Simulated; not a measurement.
# Random alloy of the monoclinic HfO2-TiO2 line, x = 0.1875 (96 atoms): from LDA to hybrid functionals

Wanted: a ladder of functionals for random alloy of the monoclinic HfO2-TiO2 line, x = 0.1875 (96 atoms) at one geometry.

Main program and level: unnamed code; Kohn-Sham DFT, PBE, PAW (set soft_2), plane waves.

## (1) The starting structure

The cell holds 96 atoms: 26 Hf, 6 Ti and 64 O. Its edges and angles: a = 10.183 Å, b = 10.282 Å, c = 10.540 Å, α = 90.0°, β = 99.6°, γ = 90.0°. It derives from HfO2 (monoclinic HfO2-TiO2) and TiO2, repeated 2×2×2. Monoclinic HfO2-TiO2: 96 atoms, 6 of 32 Hf sites given to Ti at random, cell and internal coordinates interpolated linearly between the end members (Vegard's rule); not relaxed, displaced by a Gaussian of 0.02 Å. Lattice constants are starting values near those of PBE.

Before any run, some limits are plain. The host structure and its lattice constant were typed by rule, without a check against the phase diagram. The Brillouin zone is sampled at Γ only, in a cell whose shortest periodic width is 10 Å. Spin–orbit coupling is left out, which matters for the levels of the heavy elements.

## (2) Plane-wave single point

The first run fixes the reference, at a cutoff of 420 eV.

input.yaml reads:

```yaml
crystal:
  lattice:
    - [10.18337, 0.0, 0.0]
    - [0.0, 10.28243, 0.0]
    - [-1.75774, 0.0, 10.39238]
  atoms:
    - { symbol: Hf, position: [0.14076, 0.01866, 0.10298] }
    - { symbol: Hf, position: [0.35938, 0.27153, 0.14157] }
    - { symbol: Ti, position: [0.36578, 0.47867, 0.39661] }
    - { symbol: Hf, position: [0.13658, 0.23299, 0.35004] }
    - { symbol: O, position: [0.03674, 0.16525, 0.17568] }
    - { symbol: O, position: [0.46055, 0.41566, 0.07481] }
    - { symbol: O, position: [0.46272, 0.33513, 0.32438] }
    - { symbol: O, position: [0.03942, 0.08575, 0.42447] }
    - { symbol: O, position: [0.22623, 0.37767, 0.23976] }
    - { symbol: O, position: [0.27384, 0.12848, 0.01102] }
    - { symbol: O, position: [0.27391, 0.12023, 0.25868] }
    - { symbol: O, position: [0.22284, 0.36969, 0.48998] }
    - { symbol: Hf, position: [0.13611, 0.02031, 0.60719] }
    - { symbol: Ti, position: [0.36341, 0.26948, 0.64429] }
    - { symbol: Hf, position: [0.3608, 0.48344, 0.8961] }
    - { symbol: Hf, position: [0.1372, 0.23052, 0.85804] }
    - { symbol: O, position: [0.03734, 0.1672, 0.67408] }
    - { symbol: O, position: [0.46219, 0.41378, 0.57583] }
    - { symbol: O, position: [0.46287, 0.33514, 0.82811] }
    - { symbol: O, position: [0.03912, 0.08456, 0.9252] }
    - { symbol: O, position: [0.22319, 0.38144, 0.74099] }
    - { symbol: O, position: [0.27489, 0.12995, 0.50985] }
    - { symbol: O, position: [0.27845, 0.12396, 0.76421] }
    - { symbol: O, position: [0.22159, 0.36819, 0.98903] }
    - { symbol: Hf, position: [0.13817, 0.52155, 0.10461] }
    - { symbol: Hf, position: [0.35855, 0.76925, 0.14759] }
    - { symbol: Ti, position: [0.36263, 0.98163, 0.39557] }
    - { symbol: Hf, position: [0.13749, 0.73051, 0.35479] }
    - { symbol: O, position: [0.03717, 0.66623, 0.17221] }
    - { symbol: O, position: [0.46412, 0.91624, 0.07867] }
    - { symbol: O, position: [0.46523, 0.83436, 0.32578] }
    - { symbol: O, position: [0.03577, 0.58482, 0.42365] }
    - { symbol: O, position: [0.22362, 0.87908, 0.23881] }
    - { symbol: O, position: [0.27728, 0.62813, 0.01236] }
    - { symbol: O, position: [0.27593, 0.62215, 0.25789] }
    - { symbol: O, position: [0.22452, 0.87244, 0.48816] }
    - { symbol: Hf, position: [0.13677, 0.51991, 0.60136] }
    - { symbol: Hf, position: [0.36258, 0.7715, 0.64435] }
    - { symbol: Hf, position: [0.36293, 0.9776, 0.89593] }
    - { symbol: Ti, position: [0.13471, 0.73233, 0.85479] }
    - { symbol: O, position: [0.03737, 0.66449, 0.67595] }
    - { symbol: O, position: [0.46727, 0.91239, 0.57888] }
    - { symbol: O, position: [0.4658, 0.83466, 0.82419] }
    - { symbol: O, position: [0.03849, 0.58365, 0.92234] }
    - { symbol: O, position: [0.22235, 0.88007, 0.74153] }
    - { symbol: O, position: [0.2739, 0.63001, 0.5078] }
    - { symbol: O, position: [0.27701, 0.62109, 0.75964] }
    - { symbol: O, position: [0.22455, 0.87269, 0.99144] }
    - { symbol: Hf, position: [0.63882, 0.02012, 0.10415] }
    - { symbol: Hf, position: [0.86369, 0.2703, 0.14731] }
    - { symbol: Hf, position: [0.86199, 0.47541, 0.398] }
    - { symbol: Ti, position: [0.64201, 0.23101, 0.35381] }
    - { symbol: O, position: [0.53674, 0.16577, 0.17353] }
    - { symbol: O, position: [0.96047, 0.41499, 0.07458] }
    - { symbol: O, position: [0.96365, 0.33342, 0.32745] }
    - { symbol: O, position: [0.53673, 0.08592, 0.42391] }
    - { symbol: O, position: [0.72859, 0.37531, 0.23876] }
    - { symbol: O, position: [0.77719, 0.13392, 0.00952] }
    - { symbol: O, position: [0.77603, 0.12056, 0.26256] }
    - { symbol: O, position: [0.72383, 0.37232, 0.48938] }
    - { symbol: Ti, position: [0.63542, 0.02046, 0.60497] }
    - { symbol: Hf, position: [0.86458, 0.26964, 0.64481] }
    - { symbol: Hf, position: [0.86345, 0.48062, 0.89654] }
    - { symbol: Hf, position: [0.63773, 0.23241, 0.85471] }
    - { symbol: O, position: [0.54096, 0.16816, 0.67477] }
    - { symbol: O, position: [0.95994, 0.41717, 0.57731] }
    - { symbol: O, position: [0.96446, 0.33603, 0.82573] }
    - { symbol: O, position: [0.53927, 0.08291, 0.92726] }
    - { symbol: O, position: [0.72134, 0.37558, 0.73682] }
    - { symbol: O, position: [0.7744, 0.12682, 0.51376] }
    - { symbol: O, position: [0.77523, 0.11839, 0.76214] }
    - { symbol: O, position: [0.72364, 0.36859, 0.99169] }
    - { symbol: Hf, position: [0.63944, 0.519, 0.10671] }
    - { symbol: Hf, position: [0.86267, 0.773, 0.14697] }
    - { symbol: Hf, position: [0.86491, 0.98036, 0.39365] }
    - { symbol: Hf, position: [0.64249, 0.72909, 0.35362] }
    - { symbol: O, position: [0.53571, 0.6656, 0.17397] }
    - { symbol: O, position: [0.96399, 0.91729, 0.07995] }
    [... 12 atom lines left out ...]
    - { symbol: O, position: [0.96489, 0.837, 0.82796] }
    - { symbol: O, position: [0.53845, 0.58229, 0.92183] }
    - { symbol: O, position: [0.72159, 0.8814, 0.73951] }
    - { symbol: O, position: [0.7781, 0.62748, 0.50916] }
    - { symbol: O, position: [0.77571, 0.62279, 0.76012] }
    - { symbol: O, position: [0.72497, 0.87103, 0.99034] }
kpoints:
  mp_grid: { grid: [1, 1, 1] }
hamiltonian:
  xc: pbe
scf:
  occupations: { method: fixed }
output:
  forces: true
  stress: true
  populations: true
  dos:
    method: { smearing: { sigma: 0.08 } }
    de: 0.1
    projected: { site_lists: { Hf: [Hf], O: [O], Ti: [Ti] } }
  eigenvalues: true
  write_density: true
  write_potential: true
  volumetric_format: npy
```

Command:

```console
dft run input.yaml --threads 4 --pin off --max-ram 8192MiB --backend cpu --events-out ev --progress --plain --runs-dir out
```

Numbers of over 12 decimals in the logs are rounded to 6 here.

Log:

```text
Engine: dft, x86_64-unknown-linux-gnu
Pseudopotentials: kind: paw
Pseudopotential: Hf, paw, valence charge 26, recommended cutoff 420 eV (normal), Hf.paw
Pseudopotential: Ti, paw, valence charge 12, recommended cutoff 420 eV (normal), Ti.paw
Pseudopotential: O, paw, valence charge 6, recommended cutoff 420 eV (normal), O.paw
[... 5 lines on functional and potentials left out ...]
Crystal: 96 atoms, lattice volume = 1088.184 Å³
Basis set: ecut = 420 eV, 21293 PW (Γ), exchange–correlation on 144×144×144 points (8 copies of the dense FFT grid, shifted against one another)
Bands: 680, of which v1, the nominal top of the filled ones, is band 566 counted from 1 (565 counted from 0)
Symmetry: 1 space group operations
Space group: P1 (ITA 1), of the structure as read, at distance tolerance 1.0e-4 Å
k-points: 1
[... 7 lines on functional and potentials left out ...]
Initial density: superposition of atomic densities (neutral atoms: chi_scale 0, normalization atom), corrected by the library's trained network
Initial wavefunctions: pseudopotential atomic-orbital guess
Functional: x = pbe(κ = 0.804, μ = 0.219515), c = pbe(β = 0.066725)
SCF iter   1: F=—  HF=-460230.093952 eV  |F-HF|=—  |Δ(HF+E_count)|=         —  Δρ=4.79e-3  dr2=4.35e-1  ethr=1.77e-3  ⟨swp⟩=4.0  Hψ=1855  notcnv=0  defer=106
preconditioner: auto → Resta (q_TF=auto, 2.746 Å⁻¹)  ε∞=5.5  [insulator: Δε(μ)=2.256 eV  Ē_g=17.353 eV  n_scr=390 (ndim 8)  ℏωp=36.8 eV  f_vac=0.070  ε∞_Penn≈5.5]
SCF iter   2: F=—  HF=-460230.035359 eV  |F-HF|=—  |Δ(HF+E_count)|=   5.86e-2  Δρ=2.56e-3  dr2=6.73e-2  ethr=3.85e-5  ⟨swp⟩=3.0  Hψ=1329  notcnv=0  defer=107
SCF iter   3: F=—  HF=-460230.030367 eV  |F-HF|=—  |Δ(HF+E_count)|=   4.99e-3  Δρ=1.38e-3  dr2=2.76e-2  ethr=5.95e-6  ⟨swp⟩=3.0  Hψ=1122  notcnv=0  defer=112
SCF iter   4: F=—  HF=-460230.027826 eV  |F-HF|=—  |Δ(HF+E_count)|=   2.54e-3  Δρ=6.40e-4  dr2=6.03e-3  ethr=2.44e-6  ⟨swp⟩=3.0  Hψ=1120  notcnv=0  defer=112
SCF iter   5: F=—  HF=-460230.027160 eV  |F-HF|=—  |Δ(HF+E_count)|=   6.66e-4  Δρ=2.61e-4  dr2=6.90e-4  ethr=5.33e-7  ⟨swp⟩=2.0  Hψ=1119  notcnv=0  defer=112
SCF iter   6: F=—  HF=-460230.027183 eV  |F-HF|=—  |Δ(HF+E_count)|=   2.29e-5  Δρ=1.38e-4  dr2=2.15e-4  ethr=6.09e-8  ⟨swp⟩=2.0  Hψ=1114  notcnv=0  defer=103
SCF iter   7: F=—  HF=-460230.027137 eV  |F-HF|=—  |Δ(HF+E_count)|=   4.59e-5  Δρ=7.50e-5  dr2=6.61e-5  ethr=1.90e-8  ⟨swp⟩=2.0  Hψ=1114  notcnv=0  defer=103
SCF iter   8: F=—  HF=-460230.029954 eV  |F-HF|=—  |Δ(HF+E_count)|=   2.82e-3  Δρ=2.46e-5  dr2=6.07e-6  ethr=5.84e-9  ⟨swp⟩=2.0  Hψ=1217  notcnv=0  defer=103
SCF iter   9: F=—  HF=-460230.029958 eV  |F-HF|=—  |Δ(HF+E_count)|=   4.09e-6  Δρ=1.53e-5  dr2=2.76e-6  ethr=5.36e-10  ⟨swp⟩=2.0  Hψ=1143  notcnv=0  defer=103
SCF iter  10: F=—  HF=-460230.029959 eV  |F-HF|=—  |Δ(HF+E_count)|=   1.06e-6  Δρ=5.58e-6  dr2=4.18e-7  ethr=2.44e-10  ⟨swp⟩=2.0  Hψ=1133  notcnv=0  defer=103
SCF iter  11: F=—  HF=-460230.029959 eV  |F-HF|=—  |Δ(HF+E_count)|=   1.13e-7  Δρ=3.54e-6  dr2=1.55e-7  ethr=8.83e-12  ⟨swp⟩=15.0  Hψ=6203  notcnv=0
SCF iter  12: F=-460230.029959 eV  HF=-460230.029959 eV  |F-HF|=7.68e-9  |Δ(HF+E_count)|=   7.92e-9  Δρ=1.46e-6  dr2=2.84e-8  ethr=8.83e-12  ⟨swp⟩=8.0  Hψ=4223  notcnv=0
SCF 1 converged in 12 iterations: F = -460230.029959 eV  dr2 = 2.84e-8
  greatest PAW one-centre occupation: 0.999 electrons in one spin orbital (limit 2), on the Ti atom at site 60 (counted from 0), in its partial waves of l = 0
SCF converged after 12 iterations
Free energy (F): -460230.029959 eV
Harris-Foulkes:  -460230.029959 eV  (|F-HF|=7.68e-9)
Internal energy: -460230.029959 eV  (E = F + TS)
E sigma→0 (E₀):  -460230.029959 eV
Fermi energy:    13.281930 eV
--- Per-component energies (eV) ---
  E_band       = -1301.029229
  E_kinetic    = 23829.475468
  E_local      = -176964.526376  (includes V_loc(G=0)·N_el)
  E_nonlocal   = -29217.855546
  E_hartree    = 80509.041075
  E_xc         = -13126.253766
  E_vxc        = -13703.877097  (∫ρ·V_xc dr)
  E_paw        = -196507.068565  (= ΣΔE_a)
  E_vpaw       = 33737.523529  (= ΣTr[D̂ρ^β])
  E_aug_tail   = 0.159111  (compensation charges beyond the density's cutoff)
  E_ewald      = -148753.001359
  E_smearing   = -0.000000  (= −TS)
  E_closure    = 0.000000  (closes the sum)
  Σ components = -460230.029959   (vs F -460230.029959, Δ=0.00e0)
--- Forces (eV/Å), atoms counted from 1 ---
  atom   1  Hf    -0.13019120     0.39008840     0.77090201
  atom   2  Hf     0.45063035    -0.44978817     0.81750363
  atom   3  Ti     0.62675911    -0.86575914     0.04541038
  atom   4  Hf     1.13714879    -0.69764923     1.16455582
  atom   5  O     -0.30517812    -0.05943748    -0.70147709
  atom   6  O      0.78949863     0.40415250     0.33776920
  atom   7  O      0.66795770     0.54862910     1.15630028
  atom   8  O     -0.88651466    -0.45747816    -0.23485662
  atom   9  O     -0.15442036     0.69013037     0.16925573
  atom  10  O      0.62802869    -0.09063994    -0.01160953
  atom  11  O      0.85954278    -0.84982379     0.95877442
  atom  12  O      0.91039014     0.53261428     0.11288978
  atom  13  Hf     1.08422196     0.63565573    -0.36448066
  atom  14  Ti     0.17650991     0.43233340     0.28630092
[...]
atom  95  O      0.17762190     0.01504691     0.11603341
  atom  96  O     -0.04131916     0.09495214    -0.11002262
  max |Σ_I F_I| component: 2.15e-5 eV/Å
--- Stress (GPa, compression-positive) ---
        3.955562      -0.209779       0.767843
       -0.209779       3.932735       0.059069
        0.767843       0.059069       4.758734
  P = ⅓ Tr σ = 4.2157 GPa (42.157 kbar)
--- Band table (eV) ---
  k-point 0: bands = ["-47.1206", "-47.0946", "-47.0793", "-47.0597", [... 664 levels ...], "20.9543", "21.0468", "21.1140", "21.1430", "21.2162", "21.2967", "21.3190", "21.3521", "21.3911", "21.4146", "21.4569", "21.4978"]
--- Löwdin populations: 96 sites ---
  site symbol       q [e]
     0     Hf     24.5977
     1     Hf     24.5986
     2     Ti     10.5764
[...]
95      O      6.6813
  spilling = 0.002611 (of n_electrons = 1132.000000)
```

Run time: 18 s. Hardware: 4 threads of AMD EPYC 9B45 (Zen 5), shared host; peak memory 2.2 GiB; 63 s of CPU time.

Numbers from this run:

```yaml
free_energy: -460230.0300 eV
free_energy_per_atom: -4794.0628 eV/atom
scf_cycles: 12
pressure: 4.216 GPa
r_m_s_force_component: 0.6201 eV/Å
longest_force: 2.543 eV/Å
fermi_energy: 13.28 eV
spacing_of_highest_filled_and_lowest_empty_level: 2.149 eV
spilling_of_the_projection: 0.002611
```

The r.m.s. force component of 0.62 eV/Å and the pressure of 4.2 GPa set the scale for the differences below.

(Continued in part 2 of 3.)

[Logs are printed without paths, hosts, clocks, repeated set-up lines and the standing remarks that a program may print on its own settings, such as how far it seeks lower states.]

[Hosts, paths, dates, database ids (printed as entryN), source tags and the programs' standing remarks are cut or masked in the printed files.]
